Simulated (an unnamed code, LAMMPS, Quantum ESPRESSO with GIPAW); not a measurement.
# NMR parameters of a model of phosphosilicate glass, P6Si7O29, part 2 of 3

LAMMPS, the unnamed code and Quantum ESPRESSO with GIPAW; PBE.

So far: Melt and quench; Relaxing the model.

## Step 3: Electric field gradients

Nuclei with spin above ½ feel the field gradient, which sets the width and offset of their lines. It is a ground-state property, so one SCF run gives it.

This step: DFT, PBE, plane waves, PAW, scalar-relativistic, field gradients; PAW set soft_1, on the relaxed atoms.

The input, input.yaml:

```yaml
crystal:
  lattice:
    - [8.48788931, 0.15161652, -0.29366084]
    - [0.15161652, 8.09900436, 0.09541035]
    - [-0.29366084, 0.09541035, 8.09486978]
  atoms:
    - { symbol: P, position: [0.48631994, 0.57006204, 0.68626132] }
    - { symbol: P, position: [0.88677947, 0.77569789, 0.07830551] }
[... 34 atom lines left out ...]
    - { symbol: O, position: [0.86483878, 0.72252554, 0.71155799] }
    - { symbol: O, position: [0.30906303, 0.05038101, 0.12842602] }
    - { symbol: O, position: [0.76334638, 0.64602113, 0.04823497] }
    - { symbol: O, position: [0.59314183, 0.43697188, 0.17341558] }
    - { symbol: O, position: [0.05240387, 0.67318823, 0.10702463] }
    - { symbol: O, position: [0.87473454, 0.41149039, 0.71335296] }
  symmetry: { detect: false }
kpoints:
  mp_grid: { grid: [2, 2, 2] }
scf:
  occupations: { method: fixed }
hamiltonian:
  xc: pbe
  pseudopotentials: { kind: paw, frozen_core: stored, paw: { folder: soft_1 } }
output:
  forces: true
  stress: true
  efg: { quadrupole_moments_barn: { O: -0.02558 } }
  write_density: true
  write_potential: true
  elf: true
  volumetric_format: npy
```

Run with:

```bash
$ dft run input.yaml --threads 4 --pin off --max-ram 14336MiB --backend cpu --events-out ev --progress --plain --runs-dir out
```

The log of the run:

```text
[... set-up, SCF cycles and energies left out ...]
--- PAW observables at the nuclei: V_zz in 10²¹ V/m², potentials from the cell's mean, atoms counted from 1 ---
  atom   1  P  V_zz =    +1.264297   η = 0.9324   by run symmetry: not_imposed
            electrostatic potential = -1485.009250 V   contact ρ = none
  atom   2  P  V_zz =    +3.576732   η = 0.6511   by run symmetry: not_imposed
            electrostatic potential = -1485.417999 V   contact ρ = none
  atom   3  P  V_zz =    -6.086682   η = 0.3336   by run symmetry: not_imposed
            electrostatic potential = -1487.028693 V   contact ρ = none
  atom   4  P  V_zz =    -7.227592   η = 0.7545   by run symmetry: not_imposed
            electrostatic potential = -1486.770027 V   contact ρ = none
  atom   5  P  V_zz =    -7.429746   η = 0.4126   by run symmetry: not_imposed
            electrostatic potential = -1487.120885 V   contact ρ = none
  atom   6  P  V_zz =    +3.605747   η = 0.9526   by run symmetry: not_imposed
            electrostatic potential = -1485.706391 V   contact ρ = none
  atom   7  Si V_zz =    -1.717638   η = 0.2300   by run symmetry: not_imposed
            electrostatic potential = -1352.288676 V   contact ρ = none
  atom   8  Si V_zz =    -4.119391   η = 0.6977   by run symmetry: not_imposed
            electrostatic potential = -1353.516385 V   contact ρ = none
  atom   9  Si V_zz =    +3.645848   η = 0.5334   by run symmetry: not_imposed
            electrostatic potential = -1353.718805 V   contact ρ = none
  atom  10  Si V_zz =    -2.197892   η = 0.6863   by run symmetry: not_imposed
            electrostatic potential = -1353.428055 V   contact ρ = none
  atom  11  Si V_zz =    +2.843372   η = 0.5631   by run symmetry: not_imposed
            electrostatic potential = -1353.452941 V   contact ρ = none
  atom  12  Si V_zz =    -1.861669   η = 0.4781   by run symmetry: not_imposed
            electrostatic potential = -1353.761254 V   contact ρ = none
  atom  13  Si V_zz =    -5.215888   η = 0.0979   by run symmetry: not_imposed
            electrostatic potential = -1351.568166 V   contact ρ = none
  atom  14  O  V_zz =   +13.903131   η = 0.2139   by run symmetry: not_imposed   C_q = -8.5994 MHz
            electrostatic potential = -618.012248 V   contact ρ = none
  atom  15  O  V_zz =    +8.424899   η = 0.6475   by run symmetry: not_imposed   C_q = -5.2110 MHz
            electrostatic potential = -619.454387 V   contact ρ = none
  atom  16  O  V_zz =    +7.878925   η = 0.2364   by run symmetry: not_imposed   C_q = -4.8733 MHz
            electrostatic potential = -620.058922 V   contact ρ = none
  atom  17  O  V_zz =   +13.852353   η = 0.1218   by run symmetry: not_imposed   C_q = -8.5680 MHz
            electrostatic potential = -618.178848 V   contact ρ = none
  atom  18  O  V_zz =   +13.328985   η = 0.2478   by run symmetry: not_imposed   C_q = -8.2443 MHz
            electrostatic potential = -617.135727 V   contact ρ = none
  atom  19  O  V_zz =   +12.712494   η = 0.1111   by run symmetry: not_imposed   C_q = -7.8630 MHz
            electrostatic potential = -618.184965 V   contact ρ = none
  atom  20  O  V_zz =   +10.444416   η = 0.0726   by run symmetry: not_imposed   C_q = -6.4601 MHz
            electrostatic potential = -618.376177 V   contact ρ = none
  atom  21  O  V_zz =   +12.315913   η = 0.4086   by run symmetry: not_imposed   C_q = -7.6177 MHz
            electrostatic potential = -618.050752 V   contact ρ = none
  atom  22  O  V_zz =   +10.859211   η = 0.2157   by run symmetry: not_imposed   C_q = -6.7167 MHz
            electrostatic potential = -618.958896 V   contact ρ = none
  atom  23  O  V_zz =   +15.090988   η = 0.2505   by run symmetry: not_imposed   C_q = -9.3341 MHz
            electrostatic potential = -617.031670 V   contact ρ = none
  atom  24  O  V_zz =   +10.279766   η = 0.2072   by run symmetry: not_imposed   C_q = -6.3583 MHz
            electrostatic potential = -618.537177 V   contact ρ = none
  atom  25  O  V_zz =   +10.238197   η = 0.3132   by run symmetry: not_imposed   C_q = -6.3325 MHz
[...]
atom  26  O  V_zz =    +7.808249   η = 0.1325   by run symmetry: not_imposed   C_q = -4.8296 MHz
[...]
atom  27  O  V_zz =   +13.533508   η = 0.1310   by run symmetry: not_imposed   C_q = -8.3708 MHz
[...]
atom  28  O  V_zz =   +11.603129   η = 0.3942   by run symmetry: not_imposed   C_q = -7.1768 MHz
[...]
atom  29  O  V_zz =    +8.082483   η = 0.1343   by run symmetry: not_imposed   C_q = -4.9992 MHz
[...]
atom  30  O  V_zz =   +12.227838   η = 0.1113   by run symmetry: not_imposed   C_q = -7.5632 MHz
[...]
atom  31  O  V_zz =   +14.501532   η = 0.1668   by run symmetry: not_imposed   C_q = -8.9695 MHz
[...]
atom  32  O  V_zz =   +12.797553   η = 0.1263   by run symmetry: not_imposed   C_q = -7.9156 MHz
[...]
atom  33  O  V_zz =   +14.030599   η = 0.0567   by run symmetry: not_imposed   C_q = -8.6782 MHz
[...]
atom  34  O  V_zz =   +14.101834   η = 0.1117   by run symmetry: not_imposed   C_q = -8.7223 MHz
[...]
atom  35  O  V_zz =   +12.011998   η = 0.4450   by run symmetry: not_imposed   C_q = -7.4297 MHz
            electrostatic potential = -618.526094 V   contact ρ = none
  atom  36  O  V_zz =   +13.838041   η = 0.1656   by run symmetry: not_imposed   C_q = -8.5591 MHz
            electrostatic potential = -617.900331 V   contact ρ = none
  atom  37  O  V_zz =   +13.100267   η = 0.1507   by run symmetry: not_imposed   C_q = -8.1028 MHz
            electrostatic potential = -618.471270 V   contact ρ = none
  atom  38  O  V_zz =   +10.273552   η = 0.7234   by run symmetry: not_imposed   C_q = -6.3544 MHz
            electrostatic potential = -619.121101 V   contact ρ = none
  atom  39  O  V_zz =   +13.651691   η = 0.1719   by run symmetry: not_imposed   C_q = -8.4439 MHz
            electrostatic potential = -618.169583 V   contact ρ = none
  atom  40  O  V_zz =   +14.449524   η = 0.3787   by run symmetry: not_imposed   C_q = -8.9373 MHz
            electrostatic potential = -618.136089 V   contact ρ = none
  atom  41  O  V_zz =   +16.063002   η = 0.2551   by run symmetry: not_imposed   C_q = -9.9353 MHz
            electrostatic potential = -616.957618 V   contact ρ = none
  atom  42  O  V_zz =   +14.495616   η = 0.4793   by run symmetry: not_imposed   C_q = -8.9659 MHz
            electrostatic potential = -617.834807 V   contact ρ = none
--- Band table (eV; the first three rows and the last of 8) ---
[...]
```

Wall time 25 s (4 threads of Arm Neoverse V1, shared host); peak memory 2 GiB; 98 s of CPU time.

The largest coupling is 9.9 MHz, on O41 (bridging P-O-P).

ELF in the bc plane at fractional x = 0.864, with atoms of P and Si and O within 0.2 Å of it. It is the smooth field of the valence electrons, not physical close to the nuclei.

Ten even steps from '_' (0.00) to '@' (0.86), each cell a mean:
```
%%::____--%%@@@@@@##::____--====----##@@%%@@@@
##..______::++++==..______________..**%%%%%%@@
==____..__________....______________::##@@@@%%
....--++--____..==####++..__::****==..--**%%**
..::++**==....==%%@@@@%%--..++@@@@@@**----==::
..::==**==__..##@@##%%@@++::##%%####@@##--....
--....::::__::%%@@****@@##--%%%%++**@@##----==
##==..______::##@@@@@@@@++..**@@%%%%%%----##@@
@@%%==..______==**##**++..__::**##**--..++@@%%
**@@##--________....::==++==++==::..__::##%%++
##@@##--____________--##@@%%%%**--____--%%@@**
@@%%++::__________..**%%%%**%%%%++..__..**%%@@
**==::::::..______::##@@%%++%%@@++..____::==##
::::::====--::____..**@@@@@@@@%%--__..::::::::
::::--++++==::______--##%%@@%%++__..**%%%%%%++
==..--====::..________..----::____==@@@@%%@@@@
++::::::....____________________..++@@##==%%@@
==..______..::----::________....::==%%%%##%%%%
::______::++######++..____::======--**@@%%##++
______..++%%@@@@@@%%::__..++**##++..__==++--..
______::##@@%%##@@@@--__::**####**..__--==--::
++..__::##@@@@%%@@@@--__..++**##**--==%%%%%%##
```
Columns run along b (8.1 Å), rows up along c (8.1 Å). Atoms in or near the plane, at fractional coordinates: P at (0.78, 0.08), Si at (0.04, 0.35), O at (0.57, 0.43), O at (0.98, 0.54), O at (0.88, 0.23), O at (0.72, 0.71), O at (0.41, 0.71).

Valence density in the bc plane at fractional x = 0.864, with atoms of P and Si and O within 0.2 Å of it. It is the smooth field of the valence electrons, not physical close to the nuclei.

Ten even steps from '0' (0.0 e/Å³) to '9' (7.2 e/Å³), each cell a mean:
```
00000011100000000012441
00000000000000000002552
00000000000000000001221
00000000000000000000000
00000000132000012210000
00000000386200138720000
00000001497210148830000
00000000133110123310001
31000000000000010000024
82000000000011100000149
62000000000023200000038
21000000000147410000012
00000000000169510000000
00000000000024200000000
00000000000000000000110
00000000000000000014531
00000000000000000017951
00000000000000000014631
00000000000000000012210
00000123100000001000000
00000168400000011000000
00000156300000000001110
```
Columns run along b (8.1 Å), rows up along c (8.1 Å). Atoms in or near the plane, at fractional coordinates: P at (0.78, 0.08), Si at (0.04, 0.35), O at (0.57, 0.43), O at (0.98, 0.54), O at (0.88, 0.23), O at (0.72, 0.71), O at (0.41, 0.71).

## Step 4: Ground state in pw.x

gipaw.x reads the ground state of pw.x, so the SCF is repeated there with files that carry the core reconstruction and a tight threshold. One k-point at (¼, ¼, ¼) stands for the zone, which converges faster than Γ at the same cost.

A patched development version of Quantum ESPRESSO. The PAW files were made with ld1.x from the pslibrary 1.0.0 recipes, with GIPAW reconstruction switched on.

The input, scf.in:

```
&control
  calculation = 'scf'
  prefix = 'x'
  outdir = './tmp/'
  pseudo_dir = './'
/
&system
  ibrav = 0
  nat = 42
  ntyp = 3
  ecutwfc = 50
  ecutrho = 330
  nbnd = 116
  nosym = .true.
/
&electrons
  conv_thr = 1.0d-09
  mixing_beta = 0.7
  electron_maxstep = 100
/
ATOMIC_SPECIES
  P 30.974 P.pbe-n-kjpaw_psl.1.0.0-gipaw.UPF
  Si 28.085 Si.pbe-n-kjpaw_psl.1.0.0-gipaw.UPF
  O 15.999 O.pbe-n-kjpaw_psl.1.0.0-gipaw.UPF
CELL_PARAMETERS angstrom
  8.48788931 0.15161652 -0.29366084
  0.15161652 8.09900436 0.09541035
  -0.29366084 0.09541035 8.09486978
ATOMIC_POSITIONS crystal
  P 0.48631994 0.57006204 0.68626132
  P 0.88677947 0.77569789 0.07830551
  P 0.69827553 0.27620450 0.13194880
  P 0.83203933 0.57387720 0.60176726
  P 1.04034198 0.30525555 0.75438436
  P 0.21205385 0.67363763 0.22713474
  Si 0.95205812 0.92201255 0.72747299
  Si 0.24801976 0.38074830 0.47171500
  Si 0.30883587 0.91142593 0.67323919
  Si 0.24453512 0.06479540 0.31604756
  Si 0.88275952 0.03956507 0.35311236
  Si 0.45639717 1.00539464 0.02442723
  Si 0.55493192 0.62108819 0.07003906
  O 0.34739905 0.61325693 0.12725671
  O 0.30731260 0.26268506 0.33433931
  O 0.87774164 0.57290046 0.43087270
  O 0.58070814 0.15611742 0.03721107
  O 0.38725315 0.42759723 0.61987000
  O 0.10613458 0.31053877 0.57321384
  O 0.40385844 -0.00677503 0.82809913
  O 0.73775505 0.18017094 0.30708431
  O 0.05167720 0.10313671 0.31074467
  O 0.63927585 0.55622688 0.59408714
  O 0.13574728 0.85343250 0.71412974
  O 0.32179625 0.02489557 0.51181568
  O 0.83785113 0.30623489 1.04111937
  O 0.18905462 0.55378255 0.37481959
  O 0.86373509 -0.02054053 0.54160734
  O 0.14822273 0.37664643 0.88034905
  O 0.22037230 0.83817972 0.30794805
  O 0.98882645 0.12675796 0.77791433
  O 0.40726861 0.73620010 0.63084192
  O 0.85100134 0.87562728 0.23263287
  O 0.51424897 0.55566734 0.87396333
  O 0.53900275 0.82601777 0.08541511
  O 0.90362974 0.90122399 0.93531118
  O 0.86483878 0.72252554 0.71155799
  O 0.30906303 0.05038101 0.12842602
  O 0.76334638 0.64602113 0.04823497
  O 0.59314183 0.43697188 0.17341558
  O 0.05240387 0.67318823 0.10702463
  O 0.87473454 0.41149039 0.71335296
K_POINTS crystal
  1
  0.25 0.25 0.25 1
```

Run with:

```bash
$ mpirun -np 4 pw.x -in scf.in > scf.out
```

The log of the run:

```text
bravais-lattice index     =            0
     lattice parameter (alat)  =      16.0519  a.u.
     unit-cell volume          =    3748.6932 (a.u.)^3
     number of atoms/cell      =           42
     number of atomic types    =            3
     number of electrons       =       232.00
     number of Kohn-Sham states=          116
     kinetic-energy cutoff     =      50.0000  Ry
     charge density cutoff     =     330.0000  Ry
     scf convergence threshold =      1.0E-09
     mixing beta               =       0.7000
     number of iterations used =            8  plain     mixing
     Exchange-correlation= SLA-PW-PBX-PBC
                           (   1   4   3   4   0   0   0)
[...]
P                 5.00    30.97400     P ( 1.00)
     Si                4.00    28.08500     Si( 1.00)
     O                 6.00    15.99900     O ( 1.00)

     No symmetry found
[...]
number of k points=     1
[...]
Dense  grid:   379485 G-vectors     FFT dimensions: (  96,  90,  90)

     Smooth grid:   179055 G-vectors     FFT dimensions: (  75,  72,  72)

     Check: negative core charge=   -0.000003

     Initial potential from superposition of free atoms

     starting charge     231.9951, renormalised to     232.0000
     Starting wfcs are  168 randomized atomic wfcs

     Self-consistent Calculation

     iteration #  1     ecut=    50.00 Ry     beta= 0.70
     Davidson diagonalization with overlap
     ethr =  1.00E-02,  avg # of iterations =  2.0

     total energy              =   -1860.79414602 Ry
     estimated scf accuracy    <      14.47871859 Ry

     iteration #  2     ecut=    50.00 Ry     beta= 0.70
     Davidson diagonalization with overlap
     ethr =  6.24E-03,  avg # of iterations =  7.0

     total energy              =   -1870.04557375 Ry
     estimated scf accuracy    <       6.36665225 Ry

     iteration #  3     ecut=    50.00 Ry     beta= 0.70
     Davidson diagonalization with overlap
     ethr =  2.74E-03,  avg # of iterations =  2.0

     total energy              =   -1870.03635886 Ry
     estimated scf accuracy    <       1.86839867 Ry

     iteration #  4     ecut=    50.00 Ry     beta= 0.70
     Davidson diagonalization with overlap
     ethr =  8.05E-04,  avg # of iterations =  6.0

     total energy              =   -1871.31561533 Ry
     estimated scf accuracy    <       0.33381847 Ry

     iteration #  5     ecut=    50.00 Ry     beta= 0.70
     Davidson diagonalization with overlap
     ethr =  1.44E-04,  avg # of iterations =  7.0

     total energy              =   -1871.59252001 Ry
     estimated scf accuracy    <       0.20307320 Ry

     iteration #  6     ecut=    50.00 Ry     beta= 0.70
     Davidson diagonalization with overlap
     ethr =  8.75E-05,  avg # of iterations = 10.0

     total energy              =   -1871.49464858 Ry
     estimated scf accuracy    <       1.23415800 Ry

[...]
total energy              =   -1871.49612129 Ry
[...]
iteration # 29     ecut=    50.00 Ry     beta= 0.70
     Davidson diagonalization with overlap
     ethr =  1.55E-11,  avg # of iterations =  6.0

     total energy              =   -1871.49612131 Ry
     estimated scf accuracy    <       0.00000002 Ry

     iteration # 30     ecut=    50.00 Ry     beta= 0.70
     Davidson diagonalization with overlap
     ethr =  1.02E-11,  avg # of iterations =  2.0

     total energy              =   -1871.49612131 Ry
     estimated scf accuracy    <          9.9E-09 Ry

     iteration # 31     ecut=    50.00 Ry     beta= 0.70
     Davidson diagonalization with overlap
     ethr =  4.28E-12,  avg # of iterations =  4.0

     End of self-consistent calculation
     [one-electron energies left out]

!    total energy              =   -1871.49612131 Ry
     total all-electron energy =    -12533.457559 Ry
     estimated scf accuracy    <          2.5E-10 Ry

     The total energy is the sum of the following terms:
     one-electron contribution =    -636.39897160 Ry
     hartree contribution      =     443.77730593 Ry
     xc contribution           =    -290.81458790 Ry
     ewald contribution        =    -609.65598066 Ry
     one-center paw contrib.   =    -778.40388709 Ry

     convergence has been achieved in  31 iterations
[...]
JOB DONE.
```

[end of part 2 of 3]

[Banner, clock, file and message-heading lines were taken out of the pw.x and gipaw.x logs.]

[Logs are printed without paths, hosts, clocks, repeated set-up lines and the standing remarks that a program may print on its own settings, such as how far it seeks lower states.]

[Hosts, paths, dates, database ids (printed as entryN), source tags and the programs' standing remarks are cut or masked in the printed files.]

[Where a shifted k mesh is named, it is that of the shielding runs; field gradients and relaxations by the unnamed code can have run on the unshifted mesh.]

[This study's Quantum ESPRESSO runs used a patched development version (8.0dev).]
